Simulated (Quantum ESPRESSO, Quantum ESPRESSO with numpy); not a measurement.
# Carriers in Na3SBr (invented, antiperovskite type), part 5 of 6

Wanted: the gap, valleys, effective masses and constant-relaxation-time transport of Na3SBr (invented, antiperovskite type).

Quantum ESPRESSO 7.5; DFT LDA, scalar-relativistic, plane waves, GBRV ultrasoft pseudopotentials.

So far, gap on the ground-state mesh (eV): step 2 (a first look on a coarse mesh) 1.94; step 3 (relaxing cell and atoms, occupations fixed, SCF threshold …) 2.40. The relaxed cell has a = 5.106 Å (conventional setting).

### 7. Effective masses

The curvature is taken from levels at small steps around each extremum, in 13 directions and at two step lengths.

bands.in reads:

```
&CONTROL
  verbosity = 'high'
  calculation = 'bands'
  prefix      = 'x'
  outdir      = './tmp'
  pseudo_dir  = './pseudo'
/
&SYSTEM
  nbnd = 31
  ibrav       = 0
  nat         = 5
  ntyp        = 3
  ecutwfc     = 45.0
  ecutrho     = 270.0
  occupations = 'fixed'
/
&ELECTRONS
  diago_full_acc = .true.
  diago_thr_init = 1.0d-9
  conv_thr         = 1.0d-12
  mixing_beta      = 0.7
  electron_maxstep = 100
/
ATOMIC_SPECIES
 Br     79.9040  Br.upf
 S      32.0600  S.upf
 Na     22.9898  Na.upf
CELL_PARAMETERS angstrom
     5.105596298    0.000000000    0.000000000
     0.000000000    5.105596298    0.000000000
     0.000000000    0.000000000    5.105596298
ATOMIC_POSITIONS crystal
 Br     0.000000000   0.000000000   0.000000000
 S      0.500000000   0.500000000   0.500000000
 Na     0.500000000   0.500000000   0.000000000
 Na     0.500000000   0.000000000   0.500000000
 Na     0.000000000   0.500000000   0.500000000
K_POINTS crystal
 159
   0.000000000  0.000000000  0.000000000 1
   0.006500647  0.000000000  0.000000000 1
   0.000000000  0.006500647  0.000000000 1
   0.000000000  0.000000000  0.006500647 1
   0.004596652  0.004596652  0.000000000 1
   0.004596652 -0.004596652  0.000000000 1
   0.004596652  0.000000000  0.004596652 1
   0.004596652  0.000000000 -0.004596652 1
      [... 151 more points cut here ...]
```

On the command line:

```sh
$ OMP_NUM_THREADS=1 mpirun -n 4 pw.x -nk 4 -in bands.in > bands.out
```

What it wrote:

```text
[banner, memory and clock lines left out]
Program PWSCF v.7.5

     Atomic positions and unit cell read from directory:
     ./tmp/x.save/

     Message from routine setup:
     using ibrav=0 with symmetry is DISCOURAGED, use correct ibrav instead

     G-vector sticks info

     bravais-lattice index     =            0
     lattice parameter (alat)  =       9.6482  a.u.
     unit-cell volume          =     898.1234 (a.u.)^3
     number of atoms/cell      =            5
     number of atomic types    =            3
     number of electrons       =        40.00
     number of Kohn-Sham states=           31
     kinetic-energy cutoff     =      45.0000  Ry
     charge density cutoff     =     270.0000  Ry
     Exchange-correlation=  SLA  PZ   NOGX NOGC
                           (   1   1   0   0   0   0   0)

     celldm(1)=   9.648179  celldm(2)=   0.000000  celldm(3)=   0.000000
     celldm(4)=   0.000000  celldm(5)=   0.000000  celldm(6)=   0.000000

     crystal axes: (cart. coord. in units of alat)
               a(1) = (   1.000000   0.000000   0.000000 )
               a(2) = (   0.000000   1.000000   0.000000 )
               a(3) = (   0.000000   0.000000   1.000000 )

     reciprocal axes: (cart. coord. in units 2 pi/alat)
               b(1) = (  1.000000  0.000000  0.000000 )
               b(2) = (  0.000000  1.000000  0.000000 )
               b(3) = (  0.000000  0.000000  1.000000 )

     PseudoPot. # 1 for Br read from file:
     ./pseudo/Br.upf
     Pseudo is Ultrasoft + core correction, Zval =  7.0
     Using radial grid of  879 points,  6 beta functions with:
                l(1) =   0
                l(2) =   0
                l(3) =   1
                l(4) =   1
                l(5) =   2
                l(6) =   2
     Q(r) pseudized with  8 coefficients,  rinner =    1.100   1.100   1.100
                                                       1.100   1.100

     PseudoPot. # 2 for S  read from file:
     ./pseudo/S.upf
     Pseudo is Ultrasoft + core correction, Zval =  6.0
     Using radial grid of  907 points,  6 beta functions with:
                l(1) =   0
                l(2) =   0
                l(3) =   1
                l(4) =   1
                l(5) =   2
                l(6) =   2
     Q(r) pseudized with  8 coefficients,  rinner =    1.300   1.300   1.300
                                                       1.300   1.300

     PseudoPot. # 3 for Na read from file:
     ./pseudo/Na.upf
     Pseudo is Ultrasoft, Zval =  9.0
     Using radial grid of  819 points,  5 beta functions with:
                l(1) =   0
                l(2) =   0
                l(3) =   1
                l(4) =   1
                l(5) =   2
     Q(r) pseudized with  8 coefficients,  rinner =    1.250   1.250   1.250
                                                       1.250   1.250

     atomic species   valence    mass     pseudopotential
     Br                7.00    79.90400     Br( 1.00)
     S                 6.00    32.06000     S ( 1.00)
     Na                9.00    22.98980     Na( 1.00)

     48 Sym. Ops., with inversion, found

   Cartesian axes

     site n.     atom                  positions (alat units)
         1        Br     tau(   1) = (   0.0000000   0.0000000   0.0000000  )
         2        S      tau(   2) = (   0.5000000   0.5000000   0.5000000  )
         3        Na     tau(   3) = (   0.5000000   0.5000000   0.0000000  )
         4        Na     tau(   4) = (   0.5000000   0.0000000   0.5000000  )
         5        Na     tau(   5) = (   0.0000000   0.5000000   0.5000000  )

   Crystallographic axes

     site n.     atom                  positions (cryst. coord.)
         1        Br     tau(   1) = (  0.0000000  0.0000000  0.0000000  )
         2        S      tau(   2) = (  0.5000000  0.5000000  0.5000000  )
         3        Na     tau(   3) = (  0.5000000  0.5000000  0.0000000  )
         4        Na     tau(   4) = (  0.5000000  0.0000000  0.5000000  )
         5        Na     tau(   5) = (  0.0000000  0.5000000  0.5000000  )

     number of k points=   159
                       cart. coord. in units 2pi/alat
        k(    1) = (   0.0000000   0.0000000   0.0000000), wk =   0.0125786
        k(    2) = (   0.0065006   0.0000000   0.0000000), wk =   0.0125786
        k(    3) = (   0.0000000   0.0065006   0.0000000), wk =   0.0125786
        k(    4) = (   0.0000000   0.0000000   0.0065006), wk =   0.0125786
        k(    5) = (   0.0045967   0.0045967   0.0000000), wk =   0.0125786
        k(    6) = (   0.0045967  -0.0045967   0.0000000), wk =   0.0125786
        [...]

                       cryst. coord.
        k(    1) = (   0.0000000   0.0000000   0.0000000), wk =   0.0125786
        k(    2) = (   0.0065006   0.0000000   0.0000000), wk =   0.0125786
        k(    3) = (   0.0000000   0.0065006   0.0000000), wk =   0.0125786
        k(    4) = (   0.0000000   0.0000000   0.0065006), wk =   0.0125786
        k(    5) = (   0.0045967   0.0045967   0.0000000), wk =   0.0125786
        k(    6) = (   0.0045967  -0.0045967   0.0000000), wk =   0.0125786
        [...]

     Dense  grid:    67283 G-vectors     FFT dimensions: (  54,  54,  54)

     Smooth grid:    36449 G-vectors     FFT dimensions: (  45,  45,  45)

     Dynamical RAM for                 wfc:       2.17 MB

     Dynamical RAM for     wfc (w. buffer):       2.17 MB

     Dynamical RAM for           str. fact:       3.08 MB

     Dynamical RAM for           local pot:       0.00 MB

     Dynamical RAM for          nlocal pot:       5.24 MB

     Dynamical RAM for                qrad:       3.96 MB

     Dynamical RAM for          rho,v,vnew:       6.68 MB

     Dynamical RAM for           G-vectors:       4.13 MB

     Dynamical RAM for          h,s,v(r/c):       0.18 MB

     Dynamical RAM for          <psi|beta>:       0.04 MB

     Dynamical RAM for                 psi:       4.33 MB

     Dynamical RAM for                hpsi:       4.33 MB

     Dynamical RAM for                spsi:       4.33 MB

     Dynamical RAM for      wfcinit/wfcrot:       4.35 MB

     Dynamical RAM for           addusdens:      49.28 MB

     The potential is recalculated from file :
     ./tmp/x.save/charge-density

     Starting wfcs are   23 randomized atomic wfcs +    8 random wfcs

     Band Structure Calculation
     Davidson diagonalization with overlap

     Computing kpt #:     1  of    40 on this pool

     Computing kpt #:     2  of    40 on this pool

     Computing kpt #:     3  of    40 on this pool

     Computing kpt #:     4  of    40 on this pool

     Computing kpt #:     5  of    40 on this pool
     c_bands:  1 eigenvalues not converged

     Computing kpt #:     6  of    40 on this pool
     c_bands:  2 eigenvalues not converged

     Computing kpt #:     7  of    40 on this pool
     c_bands:  2 eigenvalues not converged

     Computing kpt #:     8  of    40 on this pool
     c_bands:  1 eigenvalues not converged

     Computing kpt #:     9  of    40 on this pool

     Computing kpt #:    10  of    40 on this pool
     c_bands:  1 eigenvalues not converged

     Computing kpt #:    11  of    40 on this pool
     c_bands:  1 eigenvalues not converged

     Computing kpt #:    12  of    40 on this pool

     Computing kpt #:    13  of    40 on this pool
     c_bands:  1 eigenvalues not converged

     Computing kpt #:    14  of    40 on this pool
     c_bands:  1 eigenvalues not converged

     Computing kpt #:    15  of    40 on this pool

     Computing kpt #:    16  of    40 on this pool

[...]
c_bands:  1 eigenvalues not converged

[...]
c_bands:  1 eigenvalues not converged

[...]
c_bands:  2 eigenvalues not converged

[...]
c_bands:  2 eigenvalues not converged

[...]
c_bands:  1 eigenvalues not converged

[...]
Computing kpt #:    33  of    40 on this pool

     Computing kpt #:    34  of    40 on this pool

     Computing kpt #:    35  of    40 on this pool

     Computing kpt #:    36  of    40 on this pool

     Computing kpt #:    37  of    40 on this pool

     Computing kpt #:    38  of    40 on this pool

     Computing kpt #:    39  of    40 on this pool

     Computing kpt #:    40  of    40 on this pool

     ethr =  1.00E-09,  avg # of iterations = 72.4

     End of band structure calculation

          k = 0.0000 0.0000 0.0000 (  4625 PWs)   bands (ev):

   -48.4577 -48.4539 -48.4539 -20.9976 -20.9976 -20.9976 -20.9840 -20.9840
   -20.9840 -20.9318 -20.9318 -20.9318 -12.0018  -8.7734  -0.2684  -0.2684
    -0.2684   1.0911   1.0911   1.0911   3.4944   6.1308   6.1308   9.0962
     9.0962   9.0962  10.4807  10.4807  10.4807  11.6361  11.6361

          k = 0.0065 0.0000 0.0000 (  4613 PWs)   bands (ev):

   -48.4577 -48.4539 -48.4539 -20.9976 -20.9976 -20.9976 -20.9840 -20.9840
   -20.9840 -20.9318 -20.9318 -20.9318 -12.0018  -8.7734  -0.2686  -0.2684
    -0.2684   1.0905   1.0910   1.0910   3.4952   6.1311   6.1313   9.0957
     9.0957   9.0964  10.4799  10.4800  10.4800  11.6219  11.6372

          k = 0.0000 0.0065 0.0000 (  4613 PWs)   bands (ev):

   -48.4577 -48.4539 -48.4539 -20.9976 -20.9976 -20.9976 -20.9840 -20.9840
   -20.9840 -20.9318 -20.9318 -20.9318 -12.0018  -8.7734  -0.2686  -0.2684
    -0.2684   1.0905   1.0910   1.0910   3.4952   6.1311   6.1313   9.0957
     9.0957   9.0964  10.4799  10.4800  10.4800  11.6218  11.6372

          k = 0.0000 0.0000 0.0065 (  4613 PWs)   bands (ev):

   -48.4577 -48.4539 -48.4539 -20.9976 -20.9976 -20.9976 -20.9840 -20.9840
   -20.9840 -20.9318 -20.9318 -20.9318 -12.0018  -8.7734  -0.2686  -0.2684
    -0.2684   1.0905   1.0910   1.0910   3.4952   6.1311   6.1313   9.0957
     9.0957   9.0964  10.4799  10.4800  10.4800  11.6218  11.6372

     [... levels at further points cut ...]
          k = 0.0375-0.5375-0.5375 (  4561 PWs)   bands (ev):

   -48.4554 -48.4551 -48.4550 -21.0030 -20.9893 -20.9891 -20.9856 -20.9854
   -20.9722 -20.9722 -20.9384 -20.9167 -11.9674  -8.6062  -0.8898  -0.8831
    -0.0263   0.8337   0.8535   0.8933   5.3131   6.0162   7.5758   7.5928
     8.1163   8.1210  10.6161  11.1403  11.2574  11.7961  11.9176

     XML data file, pseudopotentials, collected wavefunctions
```

The job ended after 75 s (4 MPI ranks of Intel Xeon Platinum 8488C (Sapphire Rapids), shared host; peak memory 0.11 GiB; 5 min of CPU time).

This step gave:

```
gap                             : 2.403 eV
least direct gap at the extrema : 2.403 eV
```

Principal masses from central differences at 0.008 and 0.03 1/Å; none where several bands meet, where no mass tensor could be fitted or where the gap at the point is too small for a parabola; 0.04 and 0.08 1/Å away from Γ, extrapolated to zero step, since the plane-wave count jumps with k. Band extrema:

| band | point | k1 | k2 | k3 | valleys in the zone | degeneracy | E - E_VBM (eV) | direct gap there (eV) | m1 (m_e) | m2 (m_e) | m3 (m_e) | DOS mass of one valley (m_e) | conductivity mass (m_e) | non-parabolicity (1/eV) |
| --- | --- | --- | --- | --- | --- | --- | --- | --- | --- | --- | --- | --- | --- | --- |
| conduction | Γ | 0 | 0 | 0 | 1 | 1 | 2.403 | 2.403 | 0.292 | 0.292 | 0.292 | 0.292 | 0.292 | - |
| valence | Γ | 0 | 0 | 0 | 1 | 3 | 0 | 2.403 | - | - | - | - | - | - |
| valence | M | 0 | -0.5 | -0.5 | 3 | 1 | -0.1888 | 4.373 | 0.789 | 11.7 | 11.7 | 4.76 | 2.09 | - |

Cartesian directions of the cell. Directional masses, by row:

| band | point | branch from the edge | offset from the edge (eV) | m along 100 (m_e) | m along 010 (m_e) | m along 001 (m_e) | m along 110 (m_e) | m along 101 (m_e) | m along 011 (m_e) | m along 111 (m_e) |
| --- | --- | --- | --- | --- | --- | --- | --- | --- | --- | --- |
| conduction | Γ | 1 | 0 | 0.292 | 0.292 | 0.292 | 0.292 | 0.292 | 0.292 | 0.293 |
| valence | Γ | 1 | 0 | 2.91 | 2.91 | 2.91 | 3.78 | 3.78 | 3.78 | 3.43 |
| valence | Γ | 2 | 0 | 2.91 | 2.91 | 2.91 | 2.91 | 2.91 | 2.91 | 3.43 |
| valence | Γ | 3 | 0 | 0.426 | 0.426 | 0.426 | 0.412 | 0.412 | 0.412 | 0.407 |
| valence | M | 1 | 0 | 0.787 | 11.3 | 11.3 | 1.47 | 1.47 | 11.3 | 2.11 |
| valence | M | 2 | 0.0454 | 1.32 | 10.2 | 10.2 | 2.33 | 2.33 | - | 6.93 |
| valence | M | 3 | 0.0454 | 1.32 | 1.42 | 1.42 | 1.37 | 1.37 | 1.04 | 1.11 |

The band alignment (eV, zero at the valence-band maximum):

|  | energy (eV) |
| --- | --- |
| conduction Γ | 2.40 |
| valence Γ | 0.00 |
| valence Γ | 0.00 |
| valence Γ | 0.00 |
| valence M | -0.19 |
| valence M | -0.23 |
| valence M | -0.23 |

The refined gap is 2.403 eV, within a few meV of the value on the ground-state mesh. The valence top is threefold here, which spin–orbit coupling would split.

### 8. Transport from the interpolated bands

Boltzmann transport with one relaxation time: doping only moves the chemical potential, and τ drops out of the Seebeck and Hall coefficients.

This step: DFT LDA, scalar-relativistic, plane waves, GBRV ultrasoft pseudopotentials (Quantum ESPRESSO with numpy post-processing).

Numbers from this step:

| Item | Value |
| --- | --- |
| hole density-of-states mass at 300 K | 5.81 m_e, all valleys |
| electron density-of-states mass at 300 K | 0.298 m_e, all valleys; rough where light |
| gap used | 2.403 eV |

[end of part 5 of 6]

[Launcher and loader lines and one remark on files are left out of these logs.]

[Logs are printed without paths, hosts, clocks, repeated set-up lines and the standing remarks that a program may print on its own settings, such as how far it seeks lower states.]

[Hosts, paths, dates, database ids (printed as entryN), source tags and the programs' standing remarks are cut or masked in the printed files.]
